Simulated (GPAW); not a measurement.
# STM contrast on puckered SnSe monolayer

Aim: Tersoff-Hamann images of puckered SnSe monolayer at several biases.

Main program and level: GPAW 26.7.0; GPAW, PAW setups; layer in a repeated cell with vacuum, relaxation of atoms and in-plane cell, in the first sound run; inputs show where later runs differ.

## (1) The starting structure

The cell holds 4 atoms: 2 Sn and 2 Se. Cell: a = 4.400 Å, b = 4.290 Å, c = 20.794 Å, α = 90.0°, β = 90.0°, γ = 90.0°. Vacuum lies along c.

## (2) Relaxation

Forces are removed first; all later runs use this geometry.

run.py reads:

```python
import json
import numpy as np
from ase import Atoms
from ase.filters import FrechetCellFilter
from ase.optimize import BFGS
from gpaw import GPAW, PW

slab = Atoms(
    ['Sn', 'Se', 'Se', 'Sn'],
    positions=[
        [0.26400, 0.00000, 9.00000],
        [1.93600, 2.14500, 9.10000],
        [4.13600, 0.00000, 11.69360],
        [2.46400, 2.14500, 11.79360]],
    cell=[[4.4, 0.0, 0.0], [0.0, 4.29, 0.0], [0.0, 0.0, 20.7936]],
    pbc=[True, True, True])

slab.calc = GPAW(mode=PW(600), xc='PBE', kpts={'size': (6, 7, 1), 'gamma': True},
                 occupations={'name': 'fermi-dirac', 'width': 0.05}, nbands='200%',
                 convergence={'density': 1e-05}, maxiter=200,
                 symmetry={'tolerance': 1e-3}, txt='slab.txt')
result = {}
# The in-plane cell is free; stress needs a cell that repeats along all three vectors
path = []
opt = BFGS(FrechetCellFilter(slab, mask=[1, 1, 0, 0, 0, 1]), maxstep=0.2)
opt.attach(lambda: path.append((slab.get_potential_energy(), slab.positions.tolist(), slab.get_forces().tolist())))
result['relaxed'] = bool(opt.run(fmax=0.02, steps=45))
result['path'] = path
result['cell'] = slab.cell.tolist()
print('in-plane lattice', slab.cell.cellpar().round(4)[[0, 1, 5]])
energy = slab.get_potential_energy()
fermi = slab.calc.get_fermi_level()
v = slab.calc.get_electrostatic_potential().mean((0, 1)) - fermi
n = slab.calc.get_pseudo_density().mean((0, 1))
L = slab.cell[2, 2]
z = np.arange(len(v)) * L / len(v)
low, high = slab.positions[:, 2].min(), slab.positions[:, 2].max()
below, above = np.interp([low - 6.8, high + 6.8], z, v)
slopes = [np.interp(x, z, np.gradient(v, z)) for x in (low - 6.8, high + 6.8)]
eps = np.array([[slab.calc.get_eigenvalues(k, s) for k in range(len(slab.calc.get_ibz_k_points()))]
                for s in range(slab.calc.get_number_of_spins())]) - fermi
top, bottom = eps[eps < 0].max(), eps[eps > 0].min()
dipole = slab.get_dipole_moment()[2]
print(f'energy {energy:.4f} eV, Fermi level {fermi:.4f} eV, dipole {dipole:.5f} e A')
print(f'potential 6.8 A off the faces, from the Fermi level: lower {below:.4f} eV, upper {above:.4f} eV')
print(f'slope of the potential there: lower {slopes[0]:.5f}, upper {slopes[1]:.5f} eV/A')
print(f'nearest levels on the mesh: {top:.4f} and {bottom:.4f} eV')
print('magnetic moment', round(slab.get_magnetic_moment(), 3))
result.update(energy=energy, fermi=fermi, dipole=dipole, below=below, above=above, slopes=slopes, edges=[top, bottom],
              z=z.tolist(), v=v.tolist(), n=n.tolist(), positions=slab.positions.tolist(),
              forces=slab.get_forces(apply_constraint=False).tolist(), moments=slab.get_magnetic_moments().tolist())
json.dump(result, open('result.json', 'w'))
```

On the command line:

```sh
> OMP_NUM_THREADS=1 OPENBLAS_NUM_THREADS=1 python run.py
```

What it wrote:

```text
Step          Energy          fmax
BFGS:    0      -16.487490        0.762658
BFGS:    1      -16.527992        0.642562
BFGS:    2      -16.633149        0.167683
BFGS:    3      -16.638453        0.204735
BFGS:    4      -16.640683        0.229952
BFGS:    5      -16.643939        0.230934
BFGS:    6      -16.648344        0.183718
BFGS:    7      -16.651541        0.116261
BFGS:    8      -16.653150        0.111305
BFGS:    9      -16.654159        0.099387
BFGS:   10      -16.654875        0.076825
BFGS:   11      -16.655602        0.044784
BFGS:   12      -16.656018        0.032734
BFGS:   13      -16.656144        0.029023
BFGS:   14      -16.656222        0.028812
BFGS:   15      -16.656349        0.037313
BFGS:   16      -16.656621        0.047495
BFGS:   17      -16.657079        0.052433
BFGS:   18      -16.657542        0.043556
BFGS:   19      -16.657778        0.027460
BFGS:   20      -16.657876        0.012687
in-plane lattice [ 4.4101  4.2814 90.    ]
energy -16.6579 eV, Fermi level -1.1870 eV, dipole 0.00018 e A
potential 6.8 A off the faces, from the Fermi level: lower 3.9841 eV, upper 3.9841 eV
slope of the potential there: lower -0.00000, upper 0.00001 eV/A
nearest levels on the mesh: -0.5692 and 0.5559 eV
magnetic moment 0.0
```

Wall time 44 min (1 thread of Arm Neoverse V1, shared host); peak memory 0.93 GiB.

Numbers from this step:

```yaml
dipole_along_the_normal: 1.78e-4 e·Å
levels_nearest_the_fermi_level_on_the_mesh: -0.5692, 0.5559 eV from the Fermi level
```

Electrostatic potential energy of an electron (without an applied field's), less the Fermi level, planar mean against z:

z (Å), electrostatic potential energy of an electron (without an applied field's), less the Fermi level, planar mean (eV) and a bar from the least value:
```
      0.0        4.0 ##############################
      0.5        4.0 ##############################
      1.0        4.0 ##############################
      1.5        4.0 ##############################
      2.0        4.0 ##############################
      2.5        4.0 ##############################
      3.0        4.0 ##############################
      3.5        4.0 ##############################
      4.0        4.0 ##############################
      4.5        4.0 ##############################
      5.0        4.0 ##############################
      5.5        4.0 ##############################
      6.0        4.0 ##############################
      6.5        3.9 ##############################
      7.0        3.8 ##############################
      7.5        3.3 #############################
      8.0        1.0 ##########################
      8.5       -7.1 ################
      9.0      -20.5 
      9.5       -9.9 #############
     10.0       -0.2 #########################
     10.5        1.5 ###########################
     11.0       -2.9 ######################
     11.5      -16.4 #####
     12.0      -16.1 #####
     12.5       -2.6 ######################
     13.0        2.3 ############################
     13.5        3.6 ##############################
     14.0        3.9 ##############################
     14.5        4.0 ##############################
     15.0        4.0 ##############################
     15.5        4.0 ##############################
     16.0        4.0 ##############################
     16.5        4.0 ##############################
     17.0        4.0 ##############################
     17.5        4.0 ##############################
     18.0        4.0 ##############################
     18.5        4.0 ##############################
     19.0        4.0 ##############################
     19.5        4.0 ##############################
     20.0        4.0 ##############################
     20.5        4.0 ##############################
```

Table of pseudo valence density, planar mean by z:

```csv
z (Å),"pseudo valence density, planar mean (e/Å³)"
5,2.6e-5
6,4.6e-4
7,0.00798
8,0.125
9,0.855
10,0.173
11,0.256
12,0.744
13,0.0712
14,0.00439
15,2.5e-4
16,1.5e-5
```

The relaxation lowered the energy of the cell by 0.170 eV (energies extrapolated to zero smearing; the optimiser's log prints free energies). The largest force left on a free atom is 0.0075 eV/Å.

## (3) The slab's potential

The work function is the vacuum plateau of the electrostatic potential less the Fermi level; a dipole layer lets the two faces have plateaus of their own.

This step: GPAW, PAW setups; slab in vacuum (GPAW 26.7.0).

The cell differs from the one that the last finished run ended in (c 20.794 → 20.745 Å).

run.py reads:

```python
import json
import numpy as np
from ase import Atoms
from ase.dft.stm import STM
from gpaw import GPAW, PW

slab = Atoms(
    ['Sn', 'Se', 'Se', 'Sn'],
    positions=[
        [0.12237, 0.00000, 9.00000],
        [2.08282, 2.14068, 9.03474],
        [4.28787, 0.00000, 11.71005],
        [2.32754, 2.14068, 11.74479]],
    cell=[[4.41008, -0.0, 0.0], [0.0, 4.28136, 0.0], [0.0, 0.0, 20.7448]],
    pbc=[True, True, False])

slab.calc = GPAW(mode=PW(400), xc='PBE', kpts={'size': (6, 7, 1), 'gamma': True},
                 occupations={'name': 'fermi-dirac', 'width': 0.05}, nbands='200%',
                 convergence={'density': 1e-05}, maxiter=200,
                 poissonsolver={'dipolelayer': 'xy'},
                 symmetry={'tolerance': 1e-3}, txt='slab.txt')
result = {}
energy = slab.get_potential_energy()
fermi = slab.calc.get_fermi_level()
v = slab.calc.get_electrostatic_potential().mean((0, 1)) - fermi
n = slab.calc.get_pseudo_density().mean((0, 1))
L = slab.cell[2, 2]
z = np.arange(len(v)) * L / len(v)
low, high = slab.positions[:, 2].min(), slab.positions[:, 2].max()
below, above = np.interp([low - 6.8, high + 6.8], z, v)
slopes = [np.interp(x, z, np.gradient(v, z)) for x in (low - 6.8, high + 6.8)]
eps = np.array([[slab.calc.get_eigenvalues(k, s) for k in range(len(slab.calc.get_ibz_k_points()))]
                for s in range(slab.calc.get_number_of_spins())]) - fermi
top, bottom = eps[eps < 0].max(), eps[eps > 0].min()
dipole = slab.get_dipole_moment()[2]
print(f'energy {energy:.4f} eV, Fermi level {fermi:.4f} eV, dipole {dipole:.5f} e A')
print(f'potential 6.8 A off the faces, from the Fermi level: lower {below:.4f} eV, upper {above:.4f} eV')
print(f'slope of the potential there: lower {slopes[0]:.5f}, upper {slopes[1]:.5f} eV/A')
print(f'nearest levels on the mesh: {top:.4f} and {bottom:.4f} eV')
print('magnetic moment', round(slab.get_magnetic_moment(), 3))
result.update(energy=energy, fermi=fermi, dipole=dipole, below=below, above=above, slopes=slopes, edges=[top, bottom],
              z=z.tolist(), v=v.tolist(), n=n.tolist(), positions=slab.positions.tolist(),
              forces=slab.get_forces(apply_constraint=False).tolist(), moments=slab.get_magnetic_moments().tolist())

# Images need the states of the whole zone, up to time reversal
slab.calc = slab.calc.fixed_density(symmetry={'point_group': False}, txt='states.txt', nbands='290%',
                                    convergence={'bands': 'CBM+1.3'})
stm = STM(slab)
result['stm'] = []
for bias in [-1.0, 1.0]:
    height = high + 3.0
    current = stm.get_averaged_current(bias, height)
    x, y, h = stm.scan(bias, current)
    i, f = divmod(height / L * stm.ldos.shape[2], 1)
    I = abs((1 - f) * stm.ldos[:, :, int(i)] + f * stm.ldos[:, :, int(i) + 1])
    print(f'bias {bias} V: mean current at 3.0 A {current:.4e}, corrugation {np.ptp(h):.4f} A')
    result['stm'].append(dict(bias=bias, current=current, h=(h - high).tolist(), I=I.tolist()))
json.dump(result, open('result.json', 'w'))
```

What it wrote:

```text
energy -16.3958 eV, Fermi level -1.1799 eV, dipole 0.00017 e A
potential 6.8 A off the faces, from the Fermi level: lower 3.9839 eV, upper 3.9839 eV
slope of the potential there: lower -0.00005, upper 0.00005 eV/A
nearest levels on the mesh: -0.5708 and 0.5574 eV
magnetic moment 0.0
bias -1.0 V: mean current at 3.0 A 1.7927e-05, corrugation 1.6795 A
bias 1.0 V: mean current at 3.0 A 1.1654e-05, corrugation 1.6842 A
```

Wall time 3 min (1 thread); peak memory 0.52 GiB.

Numbers from this step:

- dipole along the normal: 1.71e-4 e·Å
- levels nearest the Fermi level on the mesh: -0.5708, 0.5574 eV from the Fermi level
- upper work function: 3.984 eV
- lower work function: 3.984 eV
- corrugation -1: 1.679 Å
- corrugation 1: 1.684 Å
- upper ionisation energy: 4.555 eV

The electrostatic potential energy of an electron (without an applied field's), less the Fermi level, planar mean by z:

z (Å), electrostatic potential energy of an electron (without an applied field's), less the Fermi level, planar mean (eV) and a bar from the least value:
```
      0.0        4.0 ##############################
      0.5        4.0 ##############################
      1.0        4.0 ##############################
      1.5        4.0 ##############################
      2.0        4.0 ##############################
      2.5        4.0 ##############################
      3.0        4.0 ##############################
      3.5        4.0 ##############################
      4.0        4.0 ##############################
      4.5        4.0 ##############################
      5.0        4.0 ##############################
      5.5        4.0 ##############################
      6.0        4.0 ##############################
      6.5        3.9 ##############################
      7.0        3.8 ##############################
      7.5        3.2 #############################
      8.0        0.8 ##########################
      8.5       -7.8 ################
      9.0      -20.5 
      9.5       -9.2 ##############
     10.0        0.0 #########################
     10.5        1.4 ###########################
     11.0       -3.4 #####################
     11.5      -17.1 ####
     12.0      -15.4 ######
     12.5       -2.2 ######################
     13.0        2.4 ############################
     13.5        3.6 ##############################
     14.0        3.9 ##############################
     14.5        4.0 ##############################
     15.0        4.0 ##############################
     15.5        4.0 ##############################
     16.0        4.0 ##############################
     16.5        4.0 ##############################
     17.0        4.0 ##############################
     17.5        4.0 ##############################
     18.0        4.0 ##############################
     18.5        4.0 ##############################
     19.0        4.0 ##############################
     19.5        4.0 ##############################
     20.0        4.0 ##############################
     20.5        4.0 ##############################
```

Table of pseudo valence density, planar mean by z:

```csv
z (Å),"pseudo valence density, planar mean (e/Å³)"
0.00,9.1e-7
0.65,0
1.08,0
1.73,9.1e-7
2.16,9.1e-7
2.81,0
3.24,0
3.89,2.1e-6
4.54,6.8e-6
4.97,2.5e-5
5.62,1.6e-4
6.05,5.5e-4
6.70,0.00351
7.13,0.0121
7.78,0.0730
8.43,0.372
8.86,0.826
9.51,0.435
9.94,0.181
10.59,0.133
11.02,0.275
11.67,0.836
12.10,0.606
12.75,0.129
13.40,0.0223
13.83,0.00652
14.48,0.00102
14.91,3.0e-4
15.56,4.7e-5
15.99,1.5e-5
16.64,1.6e-6
17.29,1.3e-6
17.72,1.0e-6
18.37,0
18.80,0
19.45,9.1e-7
19.88,9.0e-7
20.53,0
```

Tip height over the top atom over a1 and a2. Sample bias -1 V, constant current at the mean current 3.0 Å over the top atom.

Ten even steps from '0' (1.80 Å) to '9' (3.48 Å):
```
554432111333333344555
544332234455544444455
444323455666665544444
433334566777776655444
333345677888887765544
323456788889888776543
333567788999998877654
334567889999999887654
334567899999999887654
444677899999999987654
334567899999999887654
334567889999999887654
333567788999998877654
323456788889888776543
333345677888887765544
433334566777776655444
444323455666665544444
544332234455544444455
554432111333333344555
554432100122212344555
```
Columns: a1 from 0 to 0.952; rows upwards: a2 from 0 to 0.95.

Local density of states summed over the bias window over a1 and a2. Sample bias -1 V, constant height 3.0 Å over the top atom.

Ten even steps from '0' (0.26 × 1e-5 arbitrary) to '9' (7.16 × 1e-5 arbitrary):
```
000000000000000000000
000000000011100000000
000000001111111100000
000000112222221110000
000001123344332211000
000011234555544321100
000012345677665432100
000112456788876432110
000123467899986542110
000123467999987542110
000123467899986542110
000112456788876432110
000012345677665432100
000011234555544321100
000001123344332211000
000000112222221110000
000000001111111100000
000000000011100000000
000000000000000000000
000000000000000000000
```
Columns: a1 from 0 to 0.952; rows upwards: a2 from 0 to 0.95.

(Continued in part 2 of 2.)

[Logs are printed without paths, hosts, clocks, repeated set-up lines and the standing remarks that a program may print on its own settings, such as how far it seeks lower states.]

[Hosts, paths, dates, database ids (printed as entryN), source tags and the programs' standing remarks are cut or masked in the printed files.]
